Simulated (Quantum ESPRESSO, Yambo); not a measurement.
# AlN (honeycomb monolayer): a self-consistent loop beyond G0W0, cycle by cycle, part 2 of 2

Aim: iterate the self-energy on AlN (honeycomb monolayer) and follow the gap from cycle to cycle.

Quantum ESPRESSO 7.5 and Yambo 5.3.0; PBE and many-body steps on it, plane waves. Known limits of the many-body steps: not at the basis limit.

So far. Step 4 (G0W0): The gap on the mesh goes from 2.91 eV to 5.04 eV, a correction of +2.13 eV. Step 5 (evGW0, cycle 1): Against G0W0 in Yambo (9×9×1 mesh, 59 bands, screening to 108.8 eV, Godby-Needs plasmon pole), the gap moves by +0.215 eV.

### 6. evGW0, cycle 2

Level of this step: evGW0 on PBE, plane waves, norm-conserving pseudopotentials (Yambo).

The corrected levels of the last cycle go back in.

Contents of gw3.in:

```
HF_and_locXC
gw0
dyson
ppa
em1d
rim_cut
rim_w
RandQpts= 3000000
RandGvec= 100 RL
CUTGeo= "slab z"
RandGvecW= 9 RL
EXXRLvcs= 72 Ry
VXCRLvcs= 288 Ry
Chimod= "HARTREE"
% BndsRnXp
 1 | 59 |
%
NGsBlkXp= 8 Ry
% LongDrXp
 1 | 1 | 0 |
%
% GbndRnge
 1 | 59 |
%
DysSolver= "n"
ExtendOut
PPAPntXp= 27.21138 eV
% QPkrange
 1 | 12 | 2 | 8 |
%
GfnQPdb= "E < ./gw2_fix/ndb.QP"
```

Run with:

```console
> OMP_NUM_THREADS=1 mpirun -n 4 yambo -F gw3.in -J gw3,gw1_W -C gw3 > gw3.log
```

What it wrote:

```text
 Yambo, version 5.3.0

 [02] CORE Variables Setup
 =========================

  [... cell, symmetries and grids as in the set-up ...]

  [02.05] Energies & Occupations
  ==============================

  [X] === General ===
  [X] Electronic Temperature                        :  0.000000  0.000000 [eV K]
  [X] Bosonic    Temperature                        :  0.000000  0.000000 [eV K]
  [X] Finite Temperature mode                       : no
  [X] El. density                                   :  0.67464E+23 [cm-3]
[...]
Sx RL components                                 :   8177

  QP @ state[ 1 ] K range                          :   1  12
  QP @ state[ 1 ] b range                          :   2   8
  GF energies kind                                 : Perdew, Burke & Ernzerhof(X)+Perdew, Burke & Ernzerhof(C)+ E < ./gw1/ndb.QP + @E Fit+ E < ./gw2_fix/
  GF WF`s kind                                     : Perdew, Burke & Ernzerhof(X)+Perdew, Burke & Ernzerhof(C)
  Xs energies kind                                 : Perdew, Burke & Ernzerhof(X)+Perdew, Burke & Ernzerhof(C)
  Xs WF`s kind                                     : Perdew, Burke & Ernzerhof(X)+Perdew, Burke & Ernzerhof(C)

 [16] Game Over & Game summary
```

This step gave:

| Item | Value |
| --- | --- |
| quasiparticle gap on the mesh | 5.274 eV |
| gap of the density functional on the mesh | 2.906 eV |
| k of the valence top | 0.3333, 0.3333, 0 |
| k of the conduction bottom | 0, 0, 0 |
| least direct quasiparticle gap on the computed points | 5.880 eV |

Against the cycle before, the gap moves by +0.019 eV.

The program's own table gives 5.531 eV, which is too large where the input levels are shifted: this version takes Σc at the unshifted level E₀, yet steps from the shifted one. The value above is the Newton step from E₀, E₀ + Z(Σc + Σx − Vxc), rebuilt from the printed columns.

### 7. evGW0, cycle 3

gw4.in, as its differences from gw3.in of step 6:

```diff
@@ -30,2 +30,2 @@
 %
-GfnQPdb= "E < ./gw2_fix/ndb.QP"
+GfnQPdb= "E < ./gw3_fix/ndb.QP"
```

Run with:

```console
> OMP_NUM_THREADS=1 mpirun -n 4 yambo -F gw4.in -J gw4,gw1_W -C gw4 > gw4.log
```

What it wrote:

```text
 Yambo, version 5.3.0

 [02] CORE Variables Setup
 =========================

  [... cell, symmetries and grids as in the set-up ...]

  [02.05] Energies & Occupations
  ==============================

  [X] === General ===
  [X] Electronic Temperature                        :  0.000000  0.000000 [eV K]
  [X] Bosonic    Temperature                        :  0.000000  0.000000 [eV K]
  [X] Finite Temperature mode                       : no
  [X] El. density                                   :  0.67464E+23 [cm-3]
[...]
Sx RL components                                 :   8177

  QP @ state[ 1 ] K range                          :   1  12
  QP @ state[ 1 ] b range                          :   2   8
  GF energies kind                                 : Perdew, Burke & Ernzerhof(X)+Perdew, Burke & Ernzerhof(C)+ E < ./gw1/ndb.QP + @E Fit+ E < ./gw2_fix/
  GF WF`s kind                                     : Perdew, Burke & Ernzerhof(X)+Perdew, Burke & Ernzerhof(C)
  Xs energies kind                                 : Perdew, Burke & Ernzerhof(X)+Perdew, Burke & Ernzerhof(C)
  Xs WF`s kind                                     : Perdew, Burke & Ernzerhof(X)+Perdew, Burke & Ernzerhof(C)

 [16] Game Over & Game summary
```

Numbers from this step:

| Property | Result |
| --- | --- |
| quasiparticle gap on the mesh | 5.276 eV |
| gap of the density functional on the mesh | 2.906 eV |
| k of the valence top | 0.3333, 0.3333, 0 |
| k of the conduction bottom | 0, 0, 0 |
| least direct quasiparticle gap on the computed points | 5.883 eV |

Against the cycle before, the gap moves by +0.002 eV.

The program's own table gives 5.535 eV, which is too large where the input levels are shifted: this version takes Σc at the unshifted level E₀, yet steps from the shifted one. The value above is the Newton step from E₀, E₀ + Z(Σc + Σx − Vxc), rebuilt from the printed columns.

### 8. evGW, cycle 1

This step: evGW on PBE, plane waves, norm-conserving pseudopotentials.

gw5.in, as its differences from gw4.in of step 7:

```diff
@@ -30,2 +30,3 @@
 %
-GfnQPdb= "E < ./gw3_fix/ndb.QP"
+GfnQPdb= "E < ./gw1/ndb.QP"
+XfnQPdb= "E < ./gw1/ndb.QP"
```

Run with:

```console
> OMP_NUM_THREADS=1 mpirun -n 4 yambo -F gw5.in -J gw5 -C gw5 > gw5.log
```

What it wrote:

```text
 Yambo, version 5.3.0

 [02] CORE Variables Setup
 =========================

  [... cell, symmetries and grids as in the set-up ...]

  [02.05] Energies & Occupations
  ==============================

  [X] === General ===
  [X] Electronic Temperature                        :  0.000000  0.000000 [eV K]
  [X] Bosonic    Temperature                        :  0.000000  0.000000 [eV K]
  [X] Finite Temperature mode                       : no
  [X] El. density                                   :  0.67464E+23 [cm-3]
[...]
Sx RL components                                 :   8177

  QP @ state[ 1 ] K range                          :   1  12
  QP @ state[ 1 ] b range                          :   2   8
  GF energies kind                                 : Perdew, Burke & Ernzerhof(X)+Perdew, Burke & Ernzerhof(C)+ E < ./gw1/ndb.QP + @E Fit
  GF WF`s kind                                     : Perdew, Burke & Ernzerhof(X)+Perdew, Burke & Ernzerhof(C)
  Xs energies kind                                 : Perdew, Burke & Ernzerhof(X)+Perdew, Burke & Ernzerhof(C)
  Xs WF`s kind                                     : Perdew, Burke & Ernzerhof(X)+Perdew, Burke & Ernzerhof(C)

 [18] Game Over & Game summary
```

This step gave:

- quasiparticle gap on the mesh: 5.693 eV
- gap of the density functional on the mesh: 2.906 eV
- k of the valence top: 0.3333, 0.3333, 0
- k of the conduction bottom: 0, 0, 0
- least direct quasiparticle gap on the computed points: 6.309 eV

Against G0W0 in Yambo (9×9×1 mesh, 59 bands, screening to 108.8 eV, Godby-Needs plasmon pole), the gap moves by +0.653 eV.

The program's own table gives 5.890 eV, which is too large where the input levels are shifted: this version takes Σc at the unshifted level E₀, yet steps from the shifted one. The value above is the Newton step from E₀, E₀ + Z(Σc + Σx − Vxc), rebuilt from the printed columns.

### 9. evGW, cycle 2

gw6.in, as its differences from gw5.in of step 8:

```diff
@@ -30,3 +30,3 @@
 %
-GfnQPdb= "E < ./gw1/ndb.QP"
-XfnQPdb= "E < ./gw1/ndb.QP"
+GfnQPdb= "E < ./gw5_fix/ndb.QP"
+XfnQPdb= "E < ./gw5_fix/ndb.QP"
```

Run with:

```console
> OMP_NUM_THREADS=1 mpirun -n 4 yambo -F gw6.in -J gw6 -C gw6 > gw6.log
```

What it wrote:

```text
 Yambo, version 5.3.0

 [02] CORE Variables Setup
 =========================

  [... cell, symmetries and grids as in the set-up ...]

  [02.05] Energies & Occupations
  ==============================

  [X] === General ===
  [X] Electronic Temperature                        :  0.000000  0.000000 [eV K]
  [X] Bosonic    Temperature                        :  0.000000  0.000000 [eV K]
  [X] Finite Temperature mode                       : no
  [X] El. density                                   :  0.67464E+23 [cm-3]
[...]
Sx RL components                                 :   8177

  QP @ state[ 1 ] K range                          :   1  12
  QP @ state[ 1 ] b range                          :   2   8
  GF energies kind                                 : Perdew, Burke & Ernzerhof(X)+Perdew, Burke & Ernzerhof(C)+ E < ./gw1/ndb.QP + @E Fit+ E < ./gw5_fix/
  GF WF`s kind                                     : Perdew, Burke & Ernzerhof(X)+Perdew, Burke & Ernzerhof(C)
  Xs energies kind                                 : Perdew, Burke & Ernzerhof(X)+Perdew, Burke & Ernzerhof(C)
  Xs WF`s kind                                     : Perdew, Burke & Ernzerhof(X)+Perdew, Burke & Ernzerhof(C)

 [18] Game Over & Game summary
```

This step gave:

- quasiparticle gap on the mesh: 5.850 eV
- gap of the density functional on the mesh: 2.906 eV
- k of the valence top: 0.3333, 0.3333, 0
- k of the conduction bottom: 0, 0, 0
- least direct quasiparticle gap on the computed points: 6.481 eV

Against the cycle before, the gap moves by +0.157 eV.

The program's own table gives 6.084 eV, which is too large where the input levels are shifted: this version takes Σc at the unshifted level E₀, yet steps from the shifted one. The value above is the Newton step from E₀, E₀ + Z(Σc + Σx − Vxc), rebuilt from the printed columns.

### 10. evGW, cycle 3

gw7.in, as its differences from gw6.in of step 9:

```diff
@@ -30,3 +30,3 @@
 %
-GfnQPdb= "E < ./gw5_fix/ndb.QP"
-XfnQPdb= "E < ./gw5_fix/ndb.QP"
+GfnQPdb= "E < ./gw6_fix/ndb.QP"
+XfnQPdb= "E < ./gw6_fix/ndb.QP"
```

Run with:

```console
> OMP_NUM_THREADS=1 mpirun -n 4 yambo -F gw7.in -J gw7 -C gw7 > gw7.log
```

What it wrote:

```text
 Yambo, version 5.3.0

 [02] CORE Variables Setup
 =========================

  [... cell, symmetries and grids as in the set-up ...]

  [02.05] Energies & Occupations
  ==============================

  [X] === General ===
  [X] Electronic Temperature                        :  0.000000  0.000000 [eV K]
  [X] Bosonic    Temperature                        :  0.000000  0.000000 [eV K]
  [X] Finite Temperature mode                       : no
  [X] El. density                                   :  0.67464E+23 [cm-3]
[...]
Sx RL components                                 :   8177

  QP @ state[ 1 ] K range                          :   1  12
  QP @ state[ 1 ] b range                          :   2   8
  GF energies kind                                 : Perdew, Burke & Ernzerhof(X)+Perdew, Burke & Ernzerhof(C)+ E < ./gw1/ndb.QP + @E Fit+ E < ./gw5_fix/
  GF WF`s kind                                     : Perdew, Burke & Ernzerhof(X)+Perdew, Burke & Ernzerhof(C)
  Xs energies kind                                 : Perdew, Burke & Ernzerhof(X)+Perdew, Burke & Ernzerhof(C)
  Xs WF`s kind                                     : Perdew, Burke & Ernzerhof(X)+Perdew, Burke & Ernzerhof(C)

 [18] Game Over & Game summary
```

Numbers from this step:

```yaml
quasiparticle_gap_on_the_mesh: 5.886 eV
gap_of_the_density_functional_on_the_mesh: 2.906 eV
k_of_the_valence_top: 0.3333, 0.3333, 0
k_of_the_conduction_bottom: 0, 0, 0
least_direct_quasiparticle_gap_on_the_computed_points: 6.523 eV
```

Against the cycle before, the gap moves by +0.036 eV.

The program's own table gives 6.128 eV, which is too large where the input levels are shifted: this version takes Σc at the unshifted level E₀, yet steps from the shifted one. The value above is the Newton step from E₀, E₀ + Z(Σc + Σx − Vxc), rebuilt from the printed columns.

### 11. evGW, cycle 4

gw8.in, as its differences from gw7.in of step 10:

```diff
@@ -30,3 +30,3 @@
 %
-GfnQPdb= "E < ./gw6_fix/ndb.QP"
-XfnQPdb= "E < ./gw6_fix/ndb.QP"
+GfnQPdb= "E < ./gw7_fix/ndb.QP"
+XfnQPdb= "E < ./gw7_fix/ndb.QP"
```

Run with:

```console
> OMP_NUM_THREADS=1 mpirun -n 4 yambo -F gw8.in -J gw8 -C gw8 > gw8.log
```

What it wrote:

```text
 Yambo, version 5.3.0

 [02] CORE Variables Setup
 =========================

  [... cell, symmetries and grids as in the set-up ...]

  [02.05] Energies & Occupations
  ==============================

  [X] === General ===
  [X] Electronic Temperature                        :  0.000000  0.000000 [eV K]
  [X] Bosonic    Temperature                        :  0.000000  0.000000 [eV K]
  [X] Finite Temperature mode                       : no
  [X] El. density                                   :  0.67464E+23 [cm-3]
[...]
Sx RL components                                 :   8177

  QP @ state[ 1 ] K range                          :   1  12
  QP @ state[ 1 ] b range                          :   2   8
  GF energies kind                                 : Perdew, Burke & Ernzerhof(X)+Perdew, Burke & Ernzerhof(C)+ E < ./gw1/ndb.QP + @E Fit+ E < ./gw5_fix/
  GF WF`s kind                                     : Perdew, Burke & Ernzerhof(X)+Perdew, Burke & Ernzerhof(C)
  Xs energies kind                                 : Perdew, Burke & Ernzerhof(X)+Perdew, Burke & Ernzerhof(C)
  Xs WF`s kind                                     : Perdew, Burke & Ernzerhof(X)+Perdew, Burke & Ernzerhof(C)

 [18] Game Over & Game summary
```

Numbers from this step:

* quasiparticle gap on the mesh: 5.894 eV
* gap of the density functional on the mesh: 2.906 eV
* k of the valence top: 0.3333, 0.3333, 0
* k of the conduction bottom: 0, 0, 0
* least direct quasiparticle gap on the computed points: 6.533 eV

Against the cycle before, the gap moves by +0.008 eV.

The program's own table gives 6.138 eV, which is too large where the input levels are shifted: this version takes Σc at the unshifted level E₀, yet steps from the shifted one. The value above is the Newton step from E₀, E₀ + Z(Σc + Σx − Vxc), rebuilt from the printed columns.

### 12. The runs together

```tsv
run	mesh	bands	screening cutoff (eV)	DFT gap (eV)	gap on the mesh (eV)	direct (eV)
G0W0	9×9×1	59	108.8	2.906	5.040	5.640
evGW0, cycle 1	9×9×1	59	108.8	2.906	5.255	5.858
evGW0, cycle 2	9×9×1	59	108.8	2.906	5.274	5.880
evGW0, cycle 3	9×9×1	59	108.8	2.906	5.276	5.883
evGW, cycle 1	9×9×1	59	108.8	2.906	5.693	6.309
evGW, cycle 2	9×9×1	59	108.8	2.906	5.850	6.481
evGW, cycle 3	9×9×1	59	108.8	2.906	5.886	6.523
evGW, cycle 4	9×9×1	59	108.8	2.906	5.894	6.533
```

### 13. Outcome

| Quantity | Value |
| --- | --- |
| G0W0 | 5.040 eV |
| evGW0, cycle 1 | 5.255 eV |
| evGW0, cycle 2 | 5.274 eV |
| evGW0, cycle 3 | 5.276 eV |
| evGW, cycle 1 | 5.693 eV |
| evGW, cycle 2 | 5.850 eV |
| evGW, cycle 3 | 5.886 eV |
| evGW, cycle 4 | 5.894 eV |
| known limits | not at the basis limit |

**Reading.** evGW0 ends at 5.28 eV, +0.24 eV from G0W0, after 3 cycles; the last moved the gap by 0.002 eV. evGW ends at 5.89 eV, +0.85 eV from G0W0, after 4 cycles; the last moved the gap by 0.008 eV. Bands and cutoff are finite, so the gap is not at the basis limit. The miss can reach some tenths of an eV and take either sign; the mesh is an error of its own.

[Paths, hosts, dates, memory and timing lines, banners, echoed tables and standing remarks are left out of the program output.]

[Logs are printed without paths, hosts, clocks, repeated set-up lines and the standing remarks that a program may print on its own settings, such as how far it seeks lower states.]

[Runs of the session that timed out or met a known fault of the program may be left out.]

[Hosts, paths, dates, database ids (printed as entryN), source tags and the programs' standing remarks are cut or masked in the printed files.]
